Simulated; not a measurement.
# Simulated STM of Ni(100)-c(2x2)-N, hollow site, part 2 of 2

Aim: Tersoff-Hamann images and vacuum spectra of Ni(100)-c(2x2)-N, hollow site.

Plane-wave DFT, PBE, built-in PAW (the session's first sound run).

So far, work function, upper face (eV): step 2 (relaxation) 5.13.

**3. Band densities for the images (continued)**

Projected DOS per atom over height of the atomic layer and energy from the Fermi level. Layers: Ni2 Ni2 Ni2 Ni2 N from below.

Ten even steps from '_' (0.08 states/eV) to '@' (4.10 states/eV), each cell a mean:
```
__________
__________
__________
__________
__________
__________
__________
________..
......::..
====--....
**--++::..
%%####==__
@@++****__
##++++##__
**====**__
++**++++__
--==----__
--++++==__
::==--::__
..--::..__
__..______
______..::
```
Columns: height of the atomic layer (Å) from 8.5 to 14.4 (not evenly spaced); rows upwards: energy from the Fermi level (eV) from -4.97 to 3.92.

Site moment by atom:

| atom | site moment (μB) |
| --- | --- |
| Ni1 | 0.780 |
| Ni2 | 0.768 |
| Ni3 | 0.684 |
| Ni4 | 0.684 |
| Ni5 | 0.693 |
| Ni6 | 0.604 |
| Ni7 | 0.003 |
| Ni8 | 0.003 |
| N9 | 0.017 |

Spin density in the ca plane at fractional y = 0.000, with atoms of Ni and N within 0.2 Å of it.

Values in e/Å³, 5 rows by 16 columns, each cell a mean:
```
0.0 0.0 0.0 0.0 0.5 0.0 0.0 0.0 0.0 0.0 0.0 0.0 0.0 0.0 0.0 0.0
0.0 0.0 0.2 0.0 0.0 0.0 0.1 0.0 0.0 0.0 0.0 0.0 0.0 0.0 0.0 0.0
0.0 0.0 1.2 0.1 0.0 0.3 0.8 0.0 0.0 0.0 0.0 0.0 0.0 0.0 0.0 0.0
0.0 0.0 0.1 0.0 0.0 0.0 0.0 0.0 0.0 0.0 0.0 0.0 0.0 0.0 0.0 0.0
0.0 0.0 0.0 0.0 0.9 0.0 0.0 0.0 0.0 0.0 0.0 0.0 0.0 0.0 0.0 0.0
```
Columns run along c (16.0 Å, from fractional 0.26 to 0.95 of the cell), rows up along a (3.5 Å). Atoms in or near the plane, at fractional coordinates: Ni at (0.37, 0.50), Ni at (0.44, 0.00), Ni at (0.52, 0.50), Ni at (0.60, 0.00), N at (0.62, 0.50).

Band density in the ca plane at fractional y = 0.000, with atoms of Ni and N within 0.2 Å of it.

Ten steps, logarithmic in the rise over the least value, from '0' (0.00 Å⁻³) to '9' (0.45 Å⁻³), each cell a mean:
```
00000000014784100001466300000000000000000000
00000111001442000000121100000000000000000000
00001245200110023320001110000000000000000000
00012478620000158841012331000000000000000000
00012589730000169951023442000000000000000000
00001367410000145531012221000000000000000000
00001122101221011110000000000000000000000000
00000000003663100000344200000000000000000000
00000000014895100001477410000000000000000000
```
Columns run along c (16.0 Å, from fractional 0.26 to 0.95 of the cell), rows up along a (3.5 Å). Atoms in or near the plane, at fractional coordinates: Ni at (0.37, 0.50), Ni at (0.44, 0.00), Ni at (0.52, 0.50), Ni at (0.60, 0.00), N at (0.62, 0.50).

Band density in the ca plane at fractional y = 0.000, with atoms of Ni and N within 0.2 Å of it.

Values in Å⁻³, 5 rows by 16 columns, each cell a mean:
```
0.0 0.0 0.0 0.1 0.5 0.0 0.0 0.2 0.2 0.0 0.0 0.0 0.0 0.0 0.0 0.0
0.0 0.0 0.3 0.0 0.0 0.1 0.2 0.0 0.0 0.0 0.0 0.0 0.0 0.0 0.0 0.0
0.0 0.1 1.6 0.2 0.0 0.3 1.0 0.0 0.2 0.0 0.0 0.0 0.0 0.0 0.0 0.0
0.0 0.0 0.1 0.0 0.0 0.0 0.1 0.0 0.0 0.0 0.0 0.0 0.0 0.0 0.0 0.0
0.0 0.0 0.0 0.1 0.9 0.0 0.0 0.4 0.4 0.0 0.0 0.0 0.0 0.0 0.0 0.0
```
Columns run along c (16.0 Å, from fractional 0.26 to 0.95 of the cell), rows up along a (3.5 Å). Atoms in or near the plane, at fractional coordinates: Ni at (0.37, 0.50), Ni at (0.44, 0.00), Ni at (0.52, 0.50), Ni at (0.60, 0.00), N at (0.62, 0.50).

By hand: a state at energy E under a flat barrier decays with κ = 0.512 √(barrier in eV) Å⁻¹. For the window at +0.1 V the mean barrier is 5.15 − (+0.05) = 5.10 eV, so κ = 1.16 Å⁻¹ for states at the zone centre; the fit gives 1.44 Å⁻¹. It is larger, as for states with momentum along the surface, which decay faster.

Over the biases and setpoints the corrugation runs from 0.15 to 0.82 Å.

**4. The same run with other settings**

A run with a changed input: it repeats the earlier run that gave the images with kpoints.mp_grid.grid from [18, 18, 1] to [4, 4, 1]; its output block differs too.

input.yaml reads:

```yaml
crystal:
  lattice:
    - [3.52, 0.0, 0.0]
    - [0.0, 3.52, 0.0]
    - [0.0, 0.0, 23.2057429449]
  atoms:
    - { symbol: Ni, position: [0.0, 0.5, 0.366288639], spin: 0.7 }
    - { symbol: Ni, position: [0.5, 0.0, 0.366288639], spin: 0.7 }
    - { symbol: Ni, position: [0.0, 0.0, 0.4421319336], spin: 0.7 }
    - { symbol: Ni, position: [0.5, 0.5, 0.4421319336], spin: 0.7 }
    - { symbol: Ni, position: [0.0, 0.5, 0.5162981762], spin: 0.7 }
    - { symbol: Ni, position: [0.5, 0.0, 0.5187566907], spin: 0.7 }
    - { symbol: Ni, position: [0.0, 0.0, 0.5979040853], spin: 0.7 }
    - { symbol: Ni, position: [0.5, 0.5, 0.5979040853], spin: 0.7 }
    - { symbol: "N", position: [0.5, 0.0, 0.6184221219] }
magnetization:
  spin_polarized: true
kpoints:
  mp_grid: { grid: [4, 4, 1] }
hamiltonian:
  xc: pbe
scf:
  occupations: { method: fermi_dirac, width: 0.05 }
  convergence: { dr2_threshold: 1.0e-09 }
  n_extra_bands: 20
efield:
  axis: 3
  dipole_correction: true
  ramp_position: 0.97
  ramp_width: 0.06
output:
  band_densities: [{ e_range: [-0.5, 0] }, { e_range: [0, 0.5] }]
  write_potential: true
  write_density: true
  volumetric_format: npy
```

Started as:

```bash
$ dft run input.yaml --threads 4 --pin off --max-ram 6144MiB --backend cpu --events-out ev --progress --plain --runs-dir out
```

Wall time 11 s (4 threads of INTEL XEON PLATINUM 8581C at 2.30GHz (Emerald Rapids), shared host); peak memory 0.95 GiB.

| quantity | this run | earlier run | difference |
| --- | --- | --- | --- |
| work function, upper face (eV) | 5.122 | 5.145 | -0.023 |
| work function, lower face (eV) | 4.846 | 4.883 | -0.037 |
| dipole along the normal (e·Å) | -0.01893 | -0.01799 | -9.4e-4 |
| total moment (μB) | 3.975 | 3.993 | -0.017 |
| decay constant at -0.5 V (Å⁻¹) | 1.483 | 1.476 | 0.0071 |
| corrugation at -0.5 V, setpoint from 3 Å (Å) | 0.9018 | 0.8159 | 0.086 |
| corrugation at -0.5 V, setpoint from 3 Å, polarised tip (Å) | 1.034 | 0.8365 | 0.20 |
| decay constant at +0.5 V (Å⁻¹) | 1.465 | 1.454 | 0.011 |
| corrugation at +0.5 V, setpoint from 3 Å (Å) | 0.5299 | 0.4926 | 0.037 |

What moves beyond 0.01 in its unit (for the dipole 0.5 % and 5e-5 e·Å, for corrugations under 0.1 Å a tenth of their size): corrugation at -0.5 V, setpoint from 3 Å, polarised tip (+0.198 Å), dipole along the normal (-0.000943 e·Å), corrugation at -0.5 V, setpoint from 3 Å (+0.086 Å), corrugation at +0.5 V, setpoint from 3 Å (+0.0372 Å) and work function, lower face (-0.0369 eV), among others.

The change shows in the results, which are not taken further.

**5. The same run with other settings: basis.xc_grid = 2**

Another changed input: it repeats the earlier run that gave the images with basis.xc_grid to 2; its output block differs too.

Edit input.yaml of step 4 so:

```diff
@@ -18,3 +18,3 @@
 kpoints:
-  mp_grid: { grid: [4, 4, 1] }
+  mp_grid: { grid: [18, 18, 1] }
 hamiltonian:
@@ -35 +35,3 @@
   volumetric_format: npy
+basis:
+  xc_grid: 2
```

Elapsed: 1.7 min, on 4 threads; peak memory 3.1 GiB.

This step gave:

```
dipole along the normal        : -0.01800 e·Å
decay constant at -0.5 V       : 1.475 Å⁻¹
decay constant at +0.5 V       : 1.453 Å⁻¹
step between the vacuum levels : 0.2629 eV
```

Tip height over the top atom over a1 and a2. Constant current at the density 1.125e-05 e/Å^3, sample bias -0.5 V.

Values in Å, 12 rows by 16 columns, each cell a mean:
```
2.87 2.90 2.98 3.06 3.14 3.20 3.25 3.27 3.28 3.27 3.23 3.19 3.11 3.04 2.95 2.89
2.82 2.86 2.94 3.01 3.10 3.16 3.21 3.23 3.23 3.22 3.19 3.14 3.07 2.99 2.90 2.84
2.74 2.78 2.86 2.93 3.02 3.08 3.13 3.15 3.16 3.15 3.11 3.07 2.99 2.92 2.82 2.76
2.64 2.67 2.75 2.83 2.92 2.98 3.03 3.05 3.06 3.05 3.01 2.96 2.88 2.81 2.72 2.66
2.54 2.57 2.64 2.72 2.81 2.86 2.92 2.94 2.95 2.94 2.90 2.85 2.77 2.70 2.61 2.56
2.48 2.51 2.58 2.65 2.74 2.80 2.85 2.87 2.88 2.87 2.83 2.78 2.71 2.63 2.55 2.50
2.50 2.53 2.60 2.67 2.76 2.82 2.87 2.90 2.91 2.89 2.86 2.81 2.73 2.66 2.57 2.52
2.59 2.62 2.69 2.77 2.86 2.92 2.97 3.00 3.00 2.99 2.95 2.90 2.83 2.75 2.66 2.61
2.69 2.73 2.81 2.88 2.97 3.03 3.08 3.11 3.11 3.10 3.06 3.02 2.94 2.86 2.77 2.71
2.79 2.82 2.90 2.98 3.07 3.12 3.17 3.19 3.20 3.19 3.15 3.11 3.03 2.96 2.87 2.81
2.85 2.88 2.97 3.04 3.13 3.18 3.23 3.25 3.26 3.25 3.21 3.17 3.09 3.02 2.93 2.87
2.88 2.91 2.99 3.07 3.15 3.21 3.26 3.28 3.28 3.27 3.24 3.19 3.12 3.05 2.96 2.90
```
Columns: a1 from 0 to 0.958; rows upwards: a2 from 0 to 0.958.

Tip height over the top atom over a1 and a2. Constant current at the density 1.145e-05 e/Å^3, sample bias -0.5 V, tip polarisation 0.4 along the up spin.

Ten even steps from '0' (2.46 Å) to '9' (3.30 Å):
```
445667889999999998876654
445567788999999988776554
444567788999999988776544
344556778889998887765544
334456677888888877665443
233445667778887776654433
222344566777777766544322
112234455666666655443221
011223445556665554432211
000122344455555444322100
000112334444444443321100
000012233444444433221000
000112334444444443321100
000122344455555444322100
011223445556665554432211
112234455666666655443221
222344566777777766544322
233445667778887776654433
334456677888888877665443
344556778889998887765544
444567788999999988776544
445567788999999988776554
445667889999999998876654
445667889999999998876654
```
Columns: a1 from 0 to 0.958; rows upwards: a2 from 0 to 0.958.

Tip height over the top atom over a1 and a2. Constant current at the density 8.352e-06 e/Å^3, sample bias +0.5 V.

Ten even steps from '0' (2.70 Å) to '9' (3.19 Å):
```
555667789999999998776655
555667788999999988776655
555566788899999888766555
444556778889998887765544
444455677888888877655444
333445567777877776554433
222344556677777665544322
112234455666666655443221
111223445566666554432211
001122344555655544322110
000112344555555544321100
000112344555555544321100
000112344555555544321100
001122344555655544322110
111223445566666554432211
112234455666666655443221
222344556677777665544322
333445567777877776554433
444455677888888877655444
444556778889998887765544
555566788899999888766555
555667788999999988776655
555667789999999998776655
556667889999999998876665
```
Columns: a1 from 0 to 0.958; rows upwards: a2 from 0 to 0.958.

Tip height over the top atom over a1 and a2. Constant current at the density 7.592e-06 e/Å^3, sample bias +0.5 V, tip polarisation 0.4 along the up spin.

Ten even steps from '0' (2.71 Å) to '9' (3.19 Å):
```
555667788999999988776655
555667788999999988776655
555566778899999887766555
444556678888988887665544
344455667788888776655444
333445566777777766554433
222334556677777665543322
112233455666666655433221
111223445566666554432211
000122344555555544322100
000112344555555544321100
000112334555555543321100
000112344555555544321100
000122344555555544322100
111223445566666554432211
112233455666666655433221
222334556677777665543322
333445566777777766554433
344455667788888776655444
444556678888988887665544
555566778899999887766555
555667788999999988776655
555667788999999988776655
555667789999999998776655
```
Columns: a1 from 0 to 0.958; rows upwards: a2 from 0 to 0.958.

| quantity | this run | earlier run | difference |
| --- | --- | --- | --- |
| work function, upper face (eV) | 5.145 | 5.145 | 1.1e-4 |
| work function, lower face (eV) | 4.883 | 4.883 | -1.7e-5 |
| dipole along the normal (e·Å) | -0.01800 | -0.01799 | -9.0e-6 |
| total moment (μB) | 3.993 | 3.993 | -3.8e-6 |
| decay constant at -0.5 V (Å⁻¹) | 1.475 | 1.476 | -7.4e-4 |
| corrugation at -0.5 V, setpoint from 3 Å (Å) | 0.8152 | 0.8159 | -6.7e-4 |
| corrugation at -0.5 V, setpoint from 3 Å, polarised tip (Å) | 0.8359 | 0.8365 | -6.0e-4 |
| decay constant at +0.5 V (Å⁻¹) | 1.453 | 1.454 | -7.9e-4 |
| corrugation at +0.5 V, setpoint from 3 Å (Å) | 0.4914 | 0.4926 | -0.0013 |

Nothing in the table moves by 0.01 in its unit (for the dipole 0.5 % and 5e-5 e·Å). The run took 18 SCF cycles against 19.

**6. Results**

| Quantity | Value |
| --- | --- |
| work function | 5.15 eV |
| filled states, sample bias -0.1 V, setpoint the mean density at 3 Å | corrugation 0.50 Å, highest over N |
| filled states, sample bias -0.1 V, setpoint the mean density at 5 Å | corrugation 0.22 Å, highest over N |
| filled states, sample bias -0.5 V, setpoint the mean density at 3 Å | corrugation 0.82 Å, highest over N |
| filled states, sample bias -0.5 V, setpoint the mean density at 5 Å | corrugation 0.47 Å, highest over N |
| filled states, sample bias -1 V, setpoint the mean density at 3 Å | corrugation 0.49 Å, highest over N |
| filled states, sample bias -1 V, setpoint the mean density at 5 Å | corrugation 0.24 Å, highest over N |
| empty states, sample bias +0.1 V, setpoint the mean density at 3 Å | corrugation 0.80 Å, highest over N |
| empty states, sample bias +0.1 V, setpoint the mean density at 5 Å | corrugation 0.49 Å, highest over N |
| empty states, sample bias +0.5 V, setpoint the mean density at 3 Å | corrugation 0.49 Å, highest over N |
| empty states, sample bias +0.5 V, setpoint the mean density at 5 Å | corrugation 0.30 Å, highest over N |
| empty states, sample bias +1 V, setpoint the mean density at 3 Å | corrugation 0.38 Å, highest over N |
| empty states, sample bias +1 V, setpoint the mean density at 5 Å | corrugation 0.15 Å, highest over N |

In words: The bright spots lie over N in the filled states and over N in the empty states, with corrugations from 0.15 to 0.82 Å. Between 3 and 5 Å the density falls as exp(−2κz) with κ from 1.43 to 1.49 Å⁻¹, so the current drops by a factor of 18 to 20 per ångström. A spin-polarised tip changes the corrugation; over all biases run the largest change is from 0.49 to 0.54 Å. Windows of 0.1 eV or less hold few states of the mesh, so their images are sensitive to sampling. The Tersoff-Hamann model takes an s-wave tip and leaves out forces between tip and sample. The in-plane cell was held at the value typed in, not relaxed. The magnetic order is the one reached from the typed start; other orders were not compared.

[Logs are printed without paths, hosts, clocks, repeated set-up lines and the standing remarks that a program may print on its own settings, such as how far it seeks lower states.]

[Hosts, paths, dates, database ids (printed as entryN), source tags and the programs' standing remarks are cut or masked in the printed files.]
